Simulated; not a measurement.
# WS2/WS2 (multilayer of trigonal-prismatic sheets): the gap up the ladder of methods

Wanted: a ladder of band gaps for WS2/WS2 (multilayer of trigonal-prismatic sheets), cheapest first.

Program: an electronic-structure code. Level of theory: density functionals, hybrids and G0W0, plane waves, PAW. Results are calculated unless marked as measured.

## Step 1: Starting point

The cell holds 6 atoms: 2 W and 4 S. Cell: a = 3.157 Å, b = 3.157 Å, c = 41.700 Å, α = 90.0°, β = 90.0°, γ = 120.0°. Regions: layer 1 (WS2), 3 atoms (1 W and 2 S); layer 2 (WS2), 3 atoms (1 W and 2 S). Vacuum lies along c.

The structure was relaxed with PBE-D3(BJ). At the settings of the band run the largest force is still 0.12 eV/Å. The runs that relaxed it are not among those shown. Spin-orbit coupling is left out unless a step names it. The default PAW set here is soft_2. Its files were made with PBE. The Coulomb interaction is cut off across the vacuum.

## Step 2: PBE on the 9×9×1 mesh

The cheap functional maps the bands first; the places of the edges decide which points the dearer methods must see.

This step: DFT, PBE, plane waves, PAW.

Contents of input.yaml:

```yaml
crystal:
  lattice:
    - [3.1568945706, 0.0, 0.0]
    - [-1.5784472853, 2.7339508952, 0.0]
    - [0.0, 0.0, 41.7]
  atoms:
    - { symbol: W, position: [0.3333333333, 0.6666666667, 0.4270641574] }
    - { symbol: S, position: [0.6666666667, 0.3333333333, 0.4648241863] }
    - { symbol: S, position: [0.6666666667, 0.3333333333, 0.3892596599] }
    - { symbol: W, position: [0.6666666667, 0.3333333333, 0.5729358426] }
    - { symbol: S, position: [0.3333333333, 0.6666666667, 0.6107403401] }
    - { symbol: S, position: [0.3333333333, 0.6666666667, 0.5351758137] }
  periodic: [true, true, false]
kpoints:
  mp_grid: { grid: [9, 9, 1] }
  band_path:
    path:
      - [0, 0, 0]
      - [0.5, 0, 0]
      - [0.3333333333333, 0.3333333333333, 0]
      - [0, 0, 0]
    npoints: 10
hamiltonian:
  xc: pbe
scf:
  occupations: { method: fermi_dirac, width: 0.02 }
  n_extra_bands: 6
output:
  eigenvalues: true
  forces: true
  stress: true
  write_density: true
  write_potential: true
  elf: true
  volumetric_format: npy
```

The run is started by

```
> dft run input.yaml --threads 3 --pin off --max-ram 92160MiB --backend cuda --events-out ev --progress --plain --runs-dir out --devices 1 --max-vram 13GiB
```

Numbers of over 12 decimals in the logs are rounded to 6 here.

The log of the run:

```text
scf.n_extra_bands = 6 over 26 filled bands (N_el = 52.0): the run solves 32 bands
GPUs: using 1 of 1 available (devices: 1).
Engine: dft, x86_64-unknown-linux-gnu
Pseudopotentials: kind: paw
Pseudopotential: W, paw, valence charge 14, recommended cutoff 420 eV (normal), W.paw
Pseudopotential: S, paw, valence charge 6, recommended cutoff 420 eV (normal), S.paw
Functional definition: PBE
  parameter kappa = 0.804
  parameter beta = 0.066725
  exchange = pbe_x(kappa = kappa, mu = beta*pi^2/3)
  correlation = pbe_c(beta = beta)
device memory: the entry about to start is reckoned to put 3.0 GiB on a device that reports 50.4 GiB free (of which the cap on the GPU budget leaves the run 13.0 GiB)
GPU FFT provider: cuFFT
GPU libraries: cuBLAS 13.8.2, cuFFT 12.4.0, cuSOLVER 12.3.4
Crystal: 6 atoms, lattice volume = 359.904 Å³
Basis set: ecut = 420 eV, 6919 PW (Γ), exchange–correlation on 48×48×576 points (8 copies of the dense FFT grid, shifted against one another)
Bands: 32, of which v1, the nominal top of the filled ones, is band 26 counted from 1 (25 counted from 0)
Symmetry: 12 space group operations
Space group: P-3m1 (ITA 164), of the structure as read, at distance tolerance 7.1e-5 Å
k-points: 12 of 81
Non-local potential: W, projectors of the file, l = 0: 3, l = 1: 2, l = 2: 2, l = 3: 1
Non-local potential: S, projectors of the file, l = 0: 2, l = 1: 2, l = 2: 2
PAW form: soft (Blöchl's): semilocal exchange-correlation on the pseudo side does not see the compensation charge
PAW one-centre angular grid: W, 590 points (default); XC on 64 Gauss nodes
PAW one-centre angular grid: S, 110 points (default); XC on 64 Gauss nodes
Initial density: superposition of atomic densities (neutral atoms: chi_scale 0, normalization atom), corrected by the library's trained network
Initial wavefunctions: pseudopotential atomic-orbital guess
GPU buffer pool allocated for 165888 grid points (all kernels)
GPU transforms: local potential and band sums: pruned to the plane-wave sphere, on 24×24×288
Functional: x = pbe(κ = 0.804, μ = 0.219515), c = pbe(β = 0.066725)
SCF iter   1: F=—  HF=-24382.775047 eV  |F-HF|=—  |Δ(HF+E_count)|=         —  Δρ=3.02e-3  dr2=4.18e-2  ethr=1.77e-3  ⟨swp⟩=14.4  Hψ=2943  notcnv=0
preconditioner: auto → Resta (q_TF=auto, 1.976 Å⁻¹)  ε∞=3.0  [insulator: Δε(μ)=1.432 eV  Ē_g=8.403 eV  σ=0.020 eV  W_gap=1.00  n_scr=26 (ndim 8)  ℏωp=11.7 eV  f_vac=0.691  D(μ)=0.00/eV (n_scr^D=0)  ε∞_Penn≈3.0  vacuum switching on, ρ_ref=5.1e-3 e/Å³]
SCF iter   2: F=—  HF=-24382.784620 eV  |F-HF|=—  |Δ(HF+E_count)|=   9.57e-3  Δρ=1.83e-3  dr2=2.98e-2  ethr=8.04e-5  ⟨swp⟩=4.8  Hψ=1195  notcnv=0
SCF iter   3: F=—  HF=-24382.783520 eV  |F-HF|=—  |Δ(HF+E_count)|=   1.10e-3  Δρ=1.18e-3  dr2=2.30e-3  ethr=5.74e-5  ⟨swp⟩=3.8  Hψ=724  notcnv=0
SCF iter   4: F=—  HF=-24382.786928 eV  |F-HF|=—  |Δ(HF+E_count)|=   3.41e-3  Δρ=5.47e-4  dr2=2.49e-3  ethr=4.41e-6  ⟨swp⟩=3.4  Hψ=980  notcnv=0
SCF iter   5: F=—  HF=-24382.786895 eV  |F-HF|=—  |Δ(HF+E_count)|=   3.30e-5  Δρ=1.36e-4  dr2=1.32e-4  ethr=4.41e-6  ⟨swp⟩=2.6  Hψ=581  notcnv=0
SCF iter   6: F=—  HF=-24382.786875 eV  |F-HF|=—  |Δ(HF+E_count)|=   1.92e-5  Δρ=3.54e-5  dr2=8.08e-6  ethr=2.55e-7  ⟨swp⟩=3.3  Hψ=887  notcnv=0
SCF iter   7: F=—  HF=-24382.787293 eV  |F-HF|=—  |Δ(HF+E_count)|=   4.17e-4  Δρ=9.81e-6  dr2=1.17e-6  ethr=1.55e-8  ⟨swp⟩=3.2  Hψ=829  notcnv=0
SCF iter   8: F=—  HF=-24382.787293 eV  |F-HF|=—  |Δ(HF+E_count)|=   3.69e-8  Δρ=3.46e-6  dr2=1.09e-7  ethr=2.25e-9  ⟨swp⟩=2.9  Hψ=737  notcnv=0
SCF iter   9: F=-24382.787293 eV  HF=-24382.787293 eV  |F-HF|=1.03e-8  |Δ(HF+E_count)|=   7.54e-9  Δρ=1.18e-6  dr2=1.22e-8  ethr=1.92e-10  ⟨swp⟩=19.6  Hψ=4676  notcnv=0
SCF 1 converged in 9 iterations: F = -24382.787293 eV  dr2 = 1.22e-8
[...]
device memory: the entry about to start is reckoned to put 3.9 GiB on a device that reports 55.6 GiB free (of which the cap on the GPU budget leaves the run 13.0 GiB)
NSCF: frozen V_eff on 31 k-points
SCF converged after 9 iterations
Free energy (F): -24382.787293 eV
Harris-Foulkes:  -24382.787293 eV  (|F-HF|=1.03e-8)
Internal energy: -24382.787293 eV  (E = F + TS)
E sigma→0 (E₀):  -24382.787293 eV
Fermi energy:    -4.567513 eV
--- Per-component energies (eV) ---
  E_band       = -1244.912797
  E_kinetic    = 1333.561452
  E_local      = -192064.031038  (includes V_loc(G=0)·N_el)
  E_nonlocal   = 114.698083
  E_hartree    = 95235.835663
  E_xc         = -924.719632
  E_vxc        = -830.606549  (∫ρ·V_xc dr)
  E_paw        = -19526.292815  (= ΣΔE_a)
  E_vpaw       = -270.221937  (= ΣTr[D̂ρ^β])
  E_aug_tail   = -0.000125  (compensation charges beyond the density's cutoff)
  E_ewald      = 91448.161119
  E_smearing   = -0.000000  (= −TS)
  E_closure    = -0.000000  (closes the sum)
  Σ components = -24382.787293   (vs F -24382.787293, Δ=0.00e0)
--- Forces (eV/Å), atoms counted from 1 ---
  atom   1  W      0.00000000     0.00000000    -0.08631874
  atom   2  S      0.00000000    -0.00000000    -0.02193064
  atom   3  S      0.00000000    -0.00000000    -0.11500485
  atom   4  W      0.00000000    -0.00000000     0.08631874
  atom   5  S      0.00000000     0.00000000     0.11500485
  atom   6  S      0.00000000     0.00000000     0.02193064
  max |Σ_I F_I| component: 1.73e-17 eV/Å
--- 2D stress c σ (N/m, compression-positive) ---
        4.290123       0.000000       0.000000
        0.000000       4.290123       0.000000
        0.000000       0.000000       0.000000
  P = ½ c Tr σ = 4.2901 N/m
--- Band table (eV; the first three rows and the last of 12) ---
  k-point 0: bands = [... 22 lower, -7.2444, -7.2444, -6.0166, -5.2675, -2.7693, -2.7693, -2.7514, -2.7514, ... 2 higher]
  k-point 1: bands = [... 22 lower, -7.2044, -6.8470, -6.0625, -5.5710, -3.0850, -2.9702, -2.8928, -2.8687, ... 2 higher]
  k-point 2: bands = [... 22 lower, -7.4626, -7.0666, -6.4546, -6.3829, -3.5747, -3.1543, -3.1480, -3.0086, ... 2 higher]
  k-point 11: bands = [... 22 lower, -8.0862, -8.0862, -5.7603, -5.6402, -3.7612, -3.7612, -2.7677, -2.0928, ... 2 higher]
```

Wall time 9.2 s (1 × NVIDIA H100 80GB HBM3 (shared by 6 runs) with 3 threads of AMD EPYC 7R13 (Zen 3), shared host); peak memory 1 GiB; 7.3 s of CPU time.

Numbers from this step:

- filled bands: 26
- gap: 1.353 eV
- valence top at: Γ
- conduction bottom at: k = (0.167, 0.167, 0.000)
- least direct gap: 1.879 eV
- cell height: 41.7 Å
- thickness between outer atoms: 9.236 Å
- ionisation potential (top face): 5.267 eV
- electron affinity (top face): 3.914 eV

The gap is indirect, with the least direct gap 0.53 eV higher.

## Step 3: PBE+SOC on the 9×9×1 mesh

Spin-orbit coupling can split or shift the edges; a non-collinear run measures by how much.

This step: DFT, PBE with spin-orbit coupling, plane waves, PAW.

input.yaml, the sections that differ from step 2:

```yaml
kpoints:
  mp_grid: { grid: [9, 9, 1] }
  band_path:
    path:
      - [0.0, 0.0, 0.0]
      - [0.5, 0.0, 0.0]
      - [0.3333333333, 0.3333333333, 0.0]
      - [0.1666666667, 0.1666666667, 0.0]
    npoints: 1
scf:
  occupations: { method: fixed }
  n_extra_bands: 12
magnetization:
  noncollinear: true
  spin_orbit: true
output:
  eigenvalues: true
  forces: true
  stress: true
# crystal, hamiltonian: as in step 2
```

The log of the run:

```text
[...]
GPUs: using 1 of 1 available (devices: 1).
[...]
non-collinear run that drives no moment, with spin-orbit: no starting moment large enough to seed its density (crystal.atoms[].spin), no starting occupations that ask for one, no magnetisation constraint and no magnetic field, so the semilocal B_xc is pinned to zero
[...]
GPU FFT provider: cuFFT
GPU libraries: cuBLAS 13.8.2, cuFFT 12.4.0, cuSOLVER 12.3.4
Crystal: 6 atoms, lattice volume = 359.904 Å³
Basis set: ecut = 420 eV, 6919 PW (Γ), exchange–correlation on 48×48×576 points (8 copies of the dense FFT grid, shifted against one another)
Bands: 64, of which v1, the nominal top of the filled ones, is band 52 counted from 1 (51 counted from 0)
Symmetry: 12 space group operations + 12 with time reversal
[...]
k-points: 12 of 81
[...]
atom   2  S      0.00000000    -0.00000000    -0.02448442
  atom   3  S      0.00000000    -0.00000000    -0.11174495
  atom   4  W      0.00000000    -0.00000000     0.08605431
  atom   5  S      0.00000000     0.00000000     0.11174495
  atom   6  S      0.00000000     0.00000000     0.02448442
  max |Σ_I F_I| component: 2.78e-17 eV/Å
--- 2D stress c σ (N/m, compression-positive) ---
        4.185335       0.000000       0.000000
        0.000000       4.185335       0.000000
        0.000000       0.000000       0.000000
  P = ½ c Tr σ = 4.1853 N/m
--- Band table (eV; the first three rows and the last of 12) ---
  k-point 0: bands = [... 48 lower, -5.9816, -5.9816, -5.2472, -5.2472, -2.8461, -2.8461, -2.8409, -2.8409, ... 8 higher]
  k-point 1: bands = [... 48 lower, -6.0363, -6.0363, -5.5536, -5.5536, -3.1560, -3.1560, -3.0673, -3.0673, ... 8 higher]
  k-point 2: bands = [... 48 lower, -6.4328, -6.4328, -6.3618, -6.3618, -3.6166, -3.6166, -3.2667, -3.2667, ... 8 higher]
  k-point 11: bands = [... 48 lower, -5.9099, -5.9099, -5.4747, -5.4747, -3.8061, -3.8061, -3.7669, -3.7669, ... 8 higher]
[key lines of the parts left out:]
SCF converged after 9 iterations
Magnetization: |M| = 0.0000 μB,  M = (+0.0000, +0.0000, +0.0000) μB
Free energy (F): -24431.999653 eV
Fermi energy:    -5.247236 eV
```

It took 16 s on 1 × NVIDIA H100 80GB HBM3 (shared by 6 runs) with 3 threads; peak memory 1.1 GiB.

This step gave:

| Quantity | Value |
| --- | --- |
| gap | 1.290 eV |
| valence top at | Γ |
| conduction bottom at | k = (0.167, 0.167, 0.000) |
| least direct gap | 1.669 eV |
| cell height | 41.7 Å |
| thickness between outer atoms | 9.236 Å |
| ionisation potential (top face) | 5.247 eV |
| electron affinity (top face) | 3.957 eV |

The gap stands −0.06 eV against PBE.

## Step 4: HSE06 on the 9×9×1 mesh

HSE06 mixes in a quarter of exact exchange at short range. Exchange couples all pairs of k points, which makes a full band path dear, so levels are read on the mesh and at chosen points.

This step: DFT, HSE06, plane waves, PAW.

Edit input.yaml of step 3 so:

```diff
@@ -23,12 +23,7 @@
 hamiltonian:
-  xc: pbe
+  xc: hse06
 scf:
   occupations: { method: fixed }
-  n_extra_bands: 12
-magnetization:
-  noncollinear: true
-  spin_orbit: true
+  n_extra_bands: 6
 output:
   eigenvalues: true
-  forces: true
-  stress: true
```

The log of the run:

```text
[...]
GPUs: using 1 of 1 available (devices: 1).
[...]
davidson cushion auto → on  (no smearing: the cushion is to keep the highest requested band from converging to the state above it; pin scf.eigensolver.cushion to override)
[...]
GPU FFT provider: cuFFT
GPU libraries: cuBLAS 13.8.2, cuFFT 12.4.0, cuSOLVER 12.3.4
Crystal: 6 atoms, lattice volume = 359.904 Å³
Basis set: ecut = 420 eV, 6919 PW (Γ)
[...]
k-point 0: bands = [... 22 lower, -7.8692, -7.8692, -6.4776, -5.6698, -2.4562, -2.4562, -2.4252, -2.4252, ... 2 higher]
  k-point 1: bands = [... 22 lower, -7.8762, -7.5168, -6.5436, -6.0085, -2.8317, -2.7017, -2.6074, -2.5695, ... 2 higher]
  k-point 2: bands = [... 22 lower, -8.2030, -7.7780, -6.9893, -6.9101, -3.3698, -2.9170, -2.9149, -2.7609, ... 2 higher]
  k-point 11: bands = [... 22 lower, -8.9229, -8.9229, -6.1682, -6.0392, -3.6698, -3.6698, -2.4311, -1.6824, ... 2 higher]
  the weakly bound empty levels are not read free of the cell's end (exact_exchange)
[key lines of the parts left out:]
Free energy (F): -24386.874115 eV
Fermi energy:    -5.669806 eV
```

Wall time 48 s (1 × NVIDIA H100 80GB HBM3 (shared by 6 runs) with 3 threads); peak memory 1.9 GiB; 54 s of CPU time.

Numbers from this step:

```
gap                             : 1.921 eV
valence top at                  : Γ
conduction bottom at            : k = (0.167, 0.167, 0.000)
least direct gap                : 2.369 eV
ionisation potential (top face) : 5.670 eV
electron affinity (top face)    : 3.748 eV
```

The gap stands +0.57 eV against PBE.

## Step 5: G0W0@PBE, 9×9×1 mesh, 478 empty bands, screening to 70 eV

G0W0 replaces the xc potential by the self-energy, built once from these orbitals. Only a window of levels is corrected, while the sums run over the empty bands that the input names.

This step: G0W0 on PBE, plane waves, PAW.

Edit input.yaml of step 4 so:

```diff
@@ -15,15 +15,12 @@
   mp_grid: { grid: [9, 9, 1] }
-  band_path:
-    path:
-      - [0.0, 0.0, 0.0]
-      - [0.5, 0.0, 0.0]
-      - [0.3333333333, 0.3333333333, 0.0]
-      - [0.1666666667, 0.1666666667, 0.0]
-    npoints: 1
 hamiltonian:
-  xc: hse06
+  xc: pbe
 scf:
   occupations: { method: fixed }
-  n_extra_bands: 6
-output:
-  eigenvalues: true
+  convergence: { dr2_threshold: 1.0e-10 }
+gw:
+  n_empty_bands: 478
+  ecut_chi: 70.0
+  qp_bands: [v2, c2]
+  qp_kpoints: band_edges
+  screening: { model: contour_deformation }
```

The log of the run:

```text
GPUs: using 1 of 1 available (devices: 1).
[...]
GPU FFT provider: cuFFT
GPU libraries: cuBLAS 13.8.2, cuFFT 12.4.0, cuSOLVER 12.3.4
Crystal: 6 atoms, lattice volume = 359.904 Å³
Basis set: ecut = 420 eV, 6919 PW (Γ)
Bands: 32, of which v1, the nominal top of the filled ones, is band 26 counted from 1 (25 counted from 0)
Symmetry: 12 space group operations
[...]
k-points: 12 of 81
[...]
1    28     -2.9699   -13.4698    -3.7599   -17.8395  0.7441    -2.3513    -2.3602  root
[...]
11    25     -5.7601   -18.6546     0.5991   -17.9522  0.7509    -5.8635    -5.8633  root
    11    26     -5.6401   -18.9259     0.5540   -18.2969  0.7509    -5.7151    -5.7150  root
    11    27     -3.7611   -15.8558    -3.4822   -19.9273  0.7511    -3.1655    -3.1718  root
    11    28     -3.7611   -15.8558    -3.4822   -19.9273  0.7511    -3.1655    -3.1718  root
[key lines of the parts left out:]
SCF converged after 10 iterations
Free energy (F): -24382.787278 eV
Fermi energy:    -5.267313 eV
```

Wall time 60 s (1 × NVIDIA H100 80GB HBM3 (shared by 6 runs) with 3 threads); peak memory 2.4 GiB; 1.7 min of CPU time.

Numbers from this step:

```
bands summed                                 : 504
plane waves in the screening matrix          : 477
G0W0 gap on the mesh                         : 2.041 eV
k of the valence top                         : 0, 0, 0
k of the conduction bottom                   : 0.1111, 0.2222, 0
starting gap on the mesh                     : 1.450 eV
least direct G0W0 gap on the computed points : 2.543 eV
```

The gap on the mesh goes from 1.45 eV to 2.04 eV, a correction of +0.59 eV. Between the two edge states, bare exchange in place of the xc potential would open the gap by 4.88 eV, and correlation takes back 4.29 eV. The start differs from the 1.35 eV found before because this mesh misses an edge.

## Step 6: Gap and cost by level

Times are wall times on 1 × NVIDIA H100 80GB HBM3 (shared by 6 runs) with 3 threads of AMD EPYC 7R13 (Zen 3), shared host, good to a factor of about two. G0W0 rows are gaps on the mesh, lowered by the amount that the mesh misses the start's edges, a rough step that assumes the same correction there, and left as they are where G0W0 moved an edge. Each GW time includes its own self-consistent start, and the row with a band path holds that path's cost.

```csv
level,mesh,"empty bands, cutoff",gap (eV),least direct gap (eV),time
PBE,9×9×1,-,1.35,1.88,9.2 s
PBE+SOC,9×9×1,-,1.29,1.67,16 s
HSE06,9×9×1,-,1.92,2.37,48 s
G0W0@PBE,9×9×1,"478, 70 eV",1.94,-,60 s
```

## Step 7: Outcome

- PBE: 1.35 eV
- PBE+SOC: 1.29 eV
- HSE06: 1.92 eV
- G0W0@PBE: 1.94 eV (504 bands)
- how G0W0 is read: gap on the mesh, lowered by the amount that the mesh misses the start's edges, a rough step that assumes the same correction there
- known limits: not at the basis limit; coarse mesh for a sheet; no spin-orbit coupling

**Reading.** The lowest rung within 0.25 eV of G0W0@PBE is HSE06 (1.92 eV). Of the functionals, HSE06 lies nearest G0W0@PBE (−0.02 eV). Spin-orbit coupling changes the PBE gap by −0.06 eV; only rows marked SOC hold it. Bands and cutoff are finite, so the gap is not at the basis limit. The miss can reach some tenths of an eV and take either sign; the mesh is an error of its own. The mesh in the plane is coarse for a sheet; gap and any exciton binding can still move on denser ones.

[Paths, hosts, dates, memory and timing lines, banners, echoed tables and standing remarks are left out of the program output.]

[Logs are printed without paths, hosts, clocks, repeated set-up lines and the standing remarks that a program may print on its own settings, such as how far it seeks lower states.]

[Runs of the session that timed out or met a known fault of the program may be left out.]

[Cells called generated may have been cut or substituted from an entry of the Crystallography Open Database or the Materials Project.]

[Hosts, paths, dates, database ids (printed as entryN), source tags and the programs' standing remarks are cut or masked in the printed files.]
